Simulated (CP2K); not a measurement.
# NEXAFS of fulvene from linear-response TDDFT

Wanted: line positions and strengths at the C K edge of fulvene.

Method: linear-response TDDFT with core-valence separation, all-electron GAPW, in CP2K 2026.2.

## Step 1: The starting structure

Bond lengths: C1–C2 1.335 Å, C2–C3 1.447 Å, C3–C4 1.343 Å, C4–C5 1.451 Å, C2–C6 1.447 Å, C5–C6 1.343 Å, C1–H7 1.085 Å, C1–H8 1.085 Å, C3–H9 1.077 Å, C4–H10 1.079 Å, C5–H11 1.079 Å, C6–H12 1.077 Å. Angles: C1–C2–C3 125.9°, C1–C2–C6 125.9°, C3–C2–C6 108.1°, C2–C1–H7 121.3°, C2–C1–H8 121.3°, H7–C1–H8 117.3°, C2–C3–C4 106.5°, C2–C3–H9 126.2°, C4–C3–H9 127.2°, C3–C4–C5 109.4°, C3–C4–H10 126.4°, C5–C4–H10 124.2°, C4–C5–C6 109.4°, C4–C5–H11 124.2°.

## Step 2: Relaxing the start structure

The start structure is a rough guess, built from the bonding pattern.

Contents of run.inp:

```
&GLOBAL
  PROJECT mol
  RUN_TYPE GEO_OPT
  PRINT_LEVEL LOW
  PREFERRED_DIAG_LIBRARY SCALAPACK
&END GLOBAL
&MOTION
  &GEO_OPT
    OPTIMIZER BFGS
    MAX_ITER 60
    MAX_FORCE 6.0E-4
    MAX_DR 6.0E-3
    RMS_DR 3.0E-3
  &END GEO_OPT
&END MOTION
&FORCE_EVAL
  &DFT
    BASIS_SET_FILE_NAME BASIS_MOLOPT_UZH
    POTENTIAL_FILE_NAME POTENTIAL_UZH
    CHARGE 0
    &MGRID
      CUTOFF 320
      REL_CUTOFF 40
    &END MGRID
    &SCF
      EPS_SCF 1.0E-6
      MAX_SCF 60
    &END SCF
    &XC
      &XC_FUNCTIONAL PBE
      &END XC_FUNCTIONAL
    &END XC
  &END DFT
  &SUBSYS
    &CELL
      ABC 12 12 12
      PERIODIC XYZ
    &END CELL
    &TOPOLOGY
      &CENTER_COORDINATES
      &END CENTER_COORDINATES
    &END TOPOLOGY
    &COORD
      C     1.929300   -0.036100    0.483500
      C     0.634900   -0.011900    0.159100
      C    -0.229400   -1.165200    0.026400
      C    -1.442400   -0.697200   -0.309500
      C    -1.392400    0.750300   -0.400900
      C    -0.148600    1.172200   -0.121200
      H     2.508400    0.877800    0.562300
      H     2.444500   -0.970600    0.679000
      H     0.054800   -2.194300    0.171100
      H    -2.328500   -1.286200   -0.488100
      H    -2.236600    1.371700   -0.656000
      H     0.206300    2.189400   -0.105700
    &END COORD
    &KIND C
      BASIS_SET TZV2P-MOLOPT-PBE-GTH-q4
      POTENTIAL GTH-PBE-q4
    &END KIND
    &KIND H
      BASIS_SET TZV2P-MOLOPT-PBE-GTH-q1
      POTENTIAL GTH-PBE-q1
    &END KIND
  &END SUBSYS
&END FORCE_EVAL
```

Started as:

```console
$ OMP_NUM_THREADS=4 cp2k.psmp -i run.inp -o run.out
```

Numbers of over 12 decimals in the logs are rounded to 6 here.

Output:

```text
 [... set-up and first SCF ...]
    16 DIIS/Diag.  0.58E-06    3.7     0.00000077       -37.6295036021 -1.15E-12
  *** SCF run converged in    16 steps ***
  Electronic density on regular grids:        -30.0000000001       -0.0000000001
  Core density on regular grids:               29.9999999976       -0.0000000024
  Total charge density on r-space grids:       -0.0000000025
  Total charge density g-space grids:          -0.0000000025
  Overlap energy of the core charge distribution:               5.03236e-06
[...]
Total charge density on r-space grids:       -0.0000000024
  Total charge density g-space grids:          -0.0000000024
  Overlap energy of the core charge distribution:               3.73632e-06
  Self energy of the core charge distribution:                -88.428119
  Core Hamiltonian energy:                                     27.862719
  Hartree energy:                                              35.448498
  Exchange-correlation energy:                                -12.515418
  Total energy:                                               -37.632317
 ENERGY| Total FORCE_EVAL ( QS ) energy [hartree]            -37.632317
```

Run time: 5.3 min. Hardware: 4 threads of AMD EPYC 7571, shared host; peak memory 1.1 GiB.

The optimisation converged. Bond lengths (Å): C1–C2 1.349, C2–C3 1.472, C2–C6 1.473, C3–C4 1.361, C4–C5 1.474, C5–C6 1.361, C–H 1.086 to 1.090.

## Step 3: C K edge, PBEh(45%), aug-cc-pVDZ

One atom of each bonding pattern is excited: C1 (bonded to C and 2 H), C2 (bonded to 3 C), C3 (bonded to 2 C and H), counted 2 times and C4 (bonded to 2 C and H), counted 2 times.

Contents of run.inp:

```
&GLOBAL
  PROJECT mol
  RUN_TYPE ENERGY
  PRINT_LEVEL LOW
  PREFERRED_DIAG_LIBRARY SCALAPACK
&END GLOBAL
&FORCE_EVAL
  &DFT
    BASIS_SET_FILE_NAME EMSL_BASIS_SETS
    POTENTIAL_FILE_NAME POTENTIAL
    AUTO_BASIS RI_XAS MEDIUM
    CHARGE 0
    &MGRID
      CUTOFF 300
      REL_CUTOFF 50
      NGRIDS 5
    &END MGRID
    &QS
      METHOD GAPW
    &END QS
    &POISSON
      PERIODIC NONE
      PSOLVER WAVELET
    &END POISSON
    &SCF
      SCF_GUESS ATOMIC
      EPS_SCF 1.0E-07
      MAX_SCF 60
    &END SCF
    &XC
      &XC_FUNCTIONAL
        &HYB_GGA_XC_PBEH
          _BETA 0.45
        &END HYB_GGA_XC_PBEH
      &END XC_FUNCTIONAL
      &HF
        FRACTION 0.45
        &MEMORY
          MAX_MEMORY 6000
        &END MEMORY
      &END HF
    &END XC
    &XAS_TDP
      &DONOR_STATES
        DEFINE_EXCITED BY_INDEX
        ATOM_LIST 1 2 3 4
        STATE_TYPES 1s 1s 1s 1s
        N_SEARCH 6
        LOCALIZE
      &END DONOR_STATES
      TAMM_DANCOFF T
      N_EXCITED 30
      GRID C 150 200
      &KERNEL
        RI_REGION 3
        &XC_FUNCTIONAL
          &HYB_GGA_XC_PBEH
            _BETA 0.45
          &END HYB_GGA_XC_PBEH
        &END XC_FUNCTIONAL
        &EXACT_EXCHANGE
          FRACTION 0.45
        &END EXACT_EXCHANGE
      &END KERNEL
    &END XAS_TDP
    &LOCALIZE
    &END LOCALIZE
  &END DFT
  &SUBSYS
    &CELL
      ABC 13 13 13
      PERIODIC NONE
    &END CELL
    &TOPOLOGY
      &CENTER_COORDINATES
      &END CENTER_COORDINATES
    &END TOPOLOGY
    &COORD
      C     1.964030   -0.037561    0.491749
      C     0.655208   -0.012713    0.163951
      C    -0.239834   -1.173286    0.024104
      C    -1.472386   -0.707707   -0.315529
      C    -1.421098    0.762807   -0.408422
      C    -0.157581    1.180749   -0.124882
      H     2.544277    0.882236    0.571048
      H     2.480007   -0.977619    0.688856
      H     0.062402   -2.205937    0.173986
      H    -2.362620   -1.306908   -0.494771
      H    -2.268311    1.395191   -0.665530
      H     0.215904    2.200748   -0.104559
    &END COORD
    &KIND C
      BASIS_SET aug-cc-pVDZ
      POTENTIAL ALL
    &END KIND
    &KIND H
      BASIS_SET aug-cc-pVDZ
      POTENTIAL ALL
    &END KIND
  &END SUBSYS
&END FORCE_EVAL
```

Output:

```text
[banner, memory and clock lines left out]
 [... set-up lines ...]
 [... banner ...]
 TOTAL NUMBERS AND MAXIMUM NUMBERS
  Total number of            - Atomic kinds:                                   2
                             - Atoms:                                         12
                             - Shell sets:                                    78
                             - Shells:                                        84
                             - Primitive Cartesian functions:                144
                             - Cartesian basis functions:                    204
                             - Spherical basis functions:                    192
  Maximum angular momentum of the orbital basis functions:                     2
 SCF PARAMETERS         Density guess:                                    ATOMIC
                        max_scf:                                              60
                        max_scf_history:                                       0
                        max_diis:                                              4
                        eps_scf:                                        1.00E-07
                        eps_scf_history:                                0.00E+00
                        eps_diis:                                       1.00E-01
                        eps_eigval:                                     1.00E-05
                        level_shift [a.u.]:                             0.000000
                        Mixing method:                           DIRECT_P_MIXING
                        No outer SCF
 Extrapolation method: initial_guess
 Number of electrons:                                                         42
 Number of occupied orbitals:                                                 21
 Number of molecular orbitals:                                                21
 Number of orbital functions:                                                192
 Number of independent orbital functions:                                    192
 SCF WAVEFUNCTION OPTIMIZATION
  Step     Update method      Time    Convergence         Total energy    Change
     1 P_Mix/Diag. 0.40E+00   35.9     1.86946172      -233.7778907572 -2.34E+02
     2 P_Mix/Diag. 0.40E+00   10.1     1.13178077      -232.8204524413  9.57E-01
     3 P_Mix/Diag. 0.40E+00    8.3     0.68431261      -232.3885340741  4.32E-01
     4 P_Mix/Diag. 0.40E+00    9.8     0.41169668      -232.1842272949  2.04E-01
     5 P_Mix/Diag. 0.40E+00    9.8     0.24695987      -232.0820570530  1.02E-01
     6 P_Mix/Diag. 0.40E+00    9.4     0.14774380      -232.0283246234  5.37E-02
     7 P_Mix/Diag. 0.40E+00    8.7     0.08820021      -231.9988994374  2.94E-02
     8 DIIS/Diag.  0.17E-02    8.2     0.07011067      -231.9822955679  1.66E-02
     9 DIIS/Diag.  0.13E-03    8.2     0.00024884      -231.9589844568  2.33E-02
    10 DIIS/Diag.  0.72E-04    7.4     0.00058724      -231.9589845382 -8.14E-08
    11 DIIS/Diag.  0.81E-04    7.7     0.00024903      -231.9589845621 -2.39E-08
    12 DIIS/Diag.  0.15E-04    8.3     0.00004448      -231.9589845765 -1.45E-08
    13 DIIS/Diag.  0.64E-05    8.5     0.00000616      -231.9589845768 -2.80E-10
    14 DIIS/Diag.  0.14E-05    9.2     0.00000140      -231.9589845769 -4.60E-11
    15 DIIS/Diag.  0.89E-06    9.0     0.00000090      -231.9589845769 -3.27E-12
    16 DIIS/Diag.  0.15E-06    8.8     0.00000033      -231.9589845769 -1.17E-12
    17 DIIS/Diag.  0.15E-06    8.9     0.00000013      -231.9589845769 -1.42E-13
    18 DIIS/Diag.  0.28E-07    9.1     0.00000002      -231.9589845769  8.53E-14
  *** SCF run converged in    18 steps ***
  Electronic density on regular grids:        -30.8087460228       11.1912539772
  Core density on regular grids:               42.0000000000       -0.0000000000
  Hard and soft densities (Lebedev):         -251.1609407434     -239.9696864062
  Total Rho_soft + Rho1_hard - Rho1_soft      -42.0000003600
  Total charge density (r-space):              -0.0000003600
  Total Rho_soft + Rho0_soft (g-space):        -0.0000004231
  Overlap energy of the core charge distribution:               1.47052e-05
  Self energy of the core charge distribution:               -183.139323
  Core Hamiltonian energy:                                    -41.276794
  Hartree energy:                                              74.994837
  Exchange-correlation energy:                                 -7.697264
  Hartree-Fock Exchange energy:                               -14.923142
  GAPW| Exc from hard and soft atomic rho1:                   -11.843974
  GAPW| local Eh = 1 center integrals:                        -48.073339
  Total energy:                                              -231.958985
  !===========================================================================!
  !                              XAS TDP                                      !
  !    Starting TDDFPT driven X-rays absorption spectroscopy calculations     !
  !===========================================================================!
  # Create and initialize the XAS_TDP environment
 LOCALIZE| The spread relative to a set of orbitals is computed
 LOCALIZE| Orbitals to be localized: Those with index between          1 and        6
 LOCALIZE| Spread defined by the Berry phase operator
 LOCALIZE| Optimal unitary transformation generated by Jacobi algorithm
  XAS_TDP| Reference calculation: Restricted Closed-Shell Kohn-Sham
  XAS_TDP| Tamm-Dancoff Approximation (TDA): On
  XAS_TDP| Transition Dipole Representation: VELOCITY
  XAS_TDP| EPS_PGF_XAS: 1.0E-05 (= EPS_PGF_ORB)
  XAS_TDP| EPS_FILTER: 1.0E-10
  XAS_TDP| Radial Grid(s) Info: Kind,  na,  nr
                                   C, 150, 200
  XAS_TDP| RI Region's Radius:  3.00 Ang
  XAS_TDP| XC Kernel Functional(s) used for the kernel:
 [... set-up lines ...]
  XAS_TDP| Exact Exchange Kernel: Yes
  EXACT_EXCHANGE| Scale: 0.450
  EXACT_EXCHANGE| Potential : Coulomb
  EXACT_EXCHANGE| EPS_SCREENING: 1.0E-08
  XAS_TDP| Overlap matrix occupation:  1.00
  # Localizing core orbitals for better identification
    Spread Functional     sum_in -w_i ln(|z_in|^2)    sum_in w_i(1-|z_in|^2)
                          sum_in w_i(1-|z_in|^2)/n
    Initial Spread (Berry) :                 8.3974826189        7.9413179375
                                             1.3235529896
    Localization by iterative Jacobi rotation
    Localization  for spin   1 converged in      3 iterations
    Spread Functional     sum_in -w_i ln(|z_in|^2)    sum_in w_i(1-|z_in|^2)
                          sum_in w_i(1-|z_in|^2)/n
    Total Spread (Berry) :                   0.5906176140        0.5899842185
                                             0.0983307031
  # Diagonalize localized MOs wrt the KS matrix in the subspace of each excited
    atom for better donor state identification.
  # Assign the relevant subset of the    6  lowest energy MOs to excited atoms
                    Associated    Associated        Distance to   MO spread (Ang^2)
  Spin  MO index    atom index     atom kind    MO center (Ang)   -w_i ln(|z_ij|^2)
     1         1             1             C          3.316E-06           2.756E-02
     1         2             2             C          7.234E-06           2.757E-02
     1         3             4             C          5.971E-06           2.756E-02
     1         6             3             C          1.572E-05           2.757E-02
  # Integrating the xc kernel on the atomic grids ...
      Excited atom, natoms in RI_REGION:
                 1                    8
                 2                   10
                 3                    9
                 4                    8
  # Computing the RI 3-center Coulomb integrals ...
  # Computing the RI 3-center Exchange integrals for batch    1(/   2) of 2 atoms of kind: C
  # Start of calculations for donor state of type 1s for atom   2 of kind C
    The following localized MO(s) have been associated with the donor state(s)
    based on the overlap with the components of a minimal STO basis:
                                             Spin   MO index     overlap(sum)
                                                1          2          0.98444
    The next best overlap for spin 1 is 0.00000 for MO with index    1
    Mulliken population analysis retricted to the associated MO(s) yields:
                                                  Spin  MO index     charge
                                                     1         2      0.983
    Calculations done:
    First singlet XAS excitation energy (eV):                280.691303
  # Start of calculations for donor state of type 1s for atom   3 of kind C
    The following localized MO(s) have been associated with the donor state(s)
    based on the overlap with the components of a minimal STO basis:
                                             Spin   MO index     overlap(sum)
                                                1          6          0.97254
    The next best overlap for spin 1 is 0.00000 for MO with index    1
    Mulliken population analysis retricted to the associated MO(s) yields:
                                                  Spin  MO index     charge
                                                     1         6      0.970
    Calculations done:
    First singlet XAS excitation energy (eV):                280.320812
  # Computing the RI 3-center Exchange integrals for batch    2(/   2) of 2 atoms of kind: C
  # Start of calculations for donor state of type 1s for atom   1 of kind C
    The following localized MO(s) have been associated with the donor state(s)
    based on the overlap with the components of a minimal STO basis:
                                             Spin   MO index     overlap(sum)
                                                1          1          0.98620
    The next best overlap for spin 1 is 0.00000 for MO with index    1
    Mulliken population analysis retricted to the associated MO(s) yields:
                                                  Spin  MO index     charge
                                                     1         1      0.985
    Calculations done:
    First singlet XAS excitation energy (eV):                280.012177
  # Start of calculations for donor state of type 1s for atom   4 of kind C
    The following localized MO(s) have been associated with the donor state(s)
    based on the overlap with the components of a minimal STO basis:
                                             Spin   MO index     overlap(sum)
                                                1          3          0.98044
    The next best overlap for spin 1 is 0.00000 for MO with index    1
    Mulliken population analysis retricted to the associated MO(s) yields:
                                                  Spin  MO index     charge
                                                     1         3      0.979
    Calculations done:
    First singlet XAS excitation energy (eV):                280.601953
  !===========================================================================!
  !     End of TDDFPT driven X-rays absorption spectroscopy calculations      !
  !===========================================================================!
 ENERGY| Total FORCE_EVAL ( QS ) energy [hartree]           -231.958985
```

Run time: 4.5 min. Hardware: 4 threads; peak memory 2.2 GiB.

192 basis functions. The leading line of an atom is its first one with 35 % of the strongest within 2.5 eV of its lowest line over the strength cut. The first lines with a strength over 0.0015, states within 0.01 eV together:

```
                             atom  energy (eV)  states  strength, one atom
         C1 (bonded to C and 2 H)       280.01       1              0.0515
                                        284.58       1              0.0064
                                        285.13       1              0.0213
                                        286.24       1              0.0037
                                        286.68       1              0.0046
                                        286.94       1              0.0017
                                        286.96       1              0.0042
               C2 (bonded to 3 C)       280.69       1              0.0292
                                        284.28       1              0.0349
                                        286.15       1              0.0037
                                        286.23       1              0.0019
                                        286.72       1              0.0025
                                        286.85       1              0.0058
                                        287.61       1              0.0015
C3 (bonded to 2 C and H), 2 alike       280.32       1              0.0343
                                        284.15       1              0.0094
                                        284.31       1              0.0167
                                        285.03       1              0.0034
                                        285.59       2              0.0022
                                        285.94       1              0.0058
                                        286.54       1              0.0042
C4 (bonded to 2 C and H), 2 alike       280.60       1              0.0372
                                        284.14       1              0.0211
                                        284.32       1              0.0099
                                        285.99       1              0.0039
                                        286.87       1              0.0026
                                        287.08       1              0.0031
                                        287.40       1              0.0097
```

On this uncorrected scale the thresholds (GW2X ionisation energy less its shift, from the run below) lie at C1 286.5, C2 286.4, C3 285.8 and C4 286.0 eV; lines above them are discretised continuum.

Broadened with Gaussians of full width 0.5 eV, alike atoms added (oscillator strength per eV; rows of zeros left out):

```
E (eV)    sum     C1     C2     C3
279.50  0.005  0.005  0.000  0.000
279.75  0.049  0.045  0.000  0.004
280.00  0.140  0.096  0.000  0.041
280.25  0.215  0.052  0.006  0.121
280.50  0.258  0.007  0.037  0.090
280.75  0.179  0.000  0.053  0.017
281.00  0.044  0.000  0.019  0.001
281.25  0.003  0.000  0.002  0.000
283.50  0.001  0.000  0.000  0.000
283.75  0.027  0.000  0.003  0.008
284.00  0.154  0.000  0.028  0.049
284.25  0.264  0.004  0.065  0.092
284.50  0.145  0.012  0.038  0.051
284.75  0.043  0.017  0.006  0.013
285.00  0.053  0.035  0.000  0.014
285.25  0.054  0.035  0.000  0.012
285.50  0.033  0.010  0.001  0.016
285.75  0.047  0.004  0.003  0.027
286.00  0.061  0.005  0.008  0.027
286.25  0.050  0.008  0.011  0.017
286.50  0.052  0.011  0.009  0.021
286.75  0.080  0.024  0.015  0.024
287.00  0.100  0.033  0.011  0.029
287.25  0.101  0.021  0.008  0.028
287.50  0.123  0.021  0.024  0.030
287.75  0.127  0.016  0.028  0.050
288.00  0.094  0.004  0.014  0.051
288.25  0.059  0.002  0.016  0.021
288.50  0.067  0.003  0.024  0.013
288.75  0.095  0.004  0.021  0.029
289.00  0.104  0.003  0.017  0.045
289.25  0.069  0.003  0.011  0.023
289.50  0.036  0.001  0.006  0.007
289.75  0.044  0.001  0.008  0.011
```

[end of part 1 of 3]

[Banner, clock and machine lines of the logs are left out without a mark of their own.]

[Logs are printed without paths, hosts, clocks, repeated set-up lines and the standing remarks that a program may print on its own settings, such as how far it seeks lower states.]

[Hosts, paths, dates, database ids (printed as entryN), source tags and the programs' standing remarks are cut or masked in the printed files.]
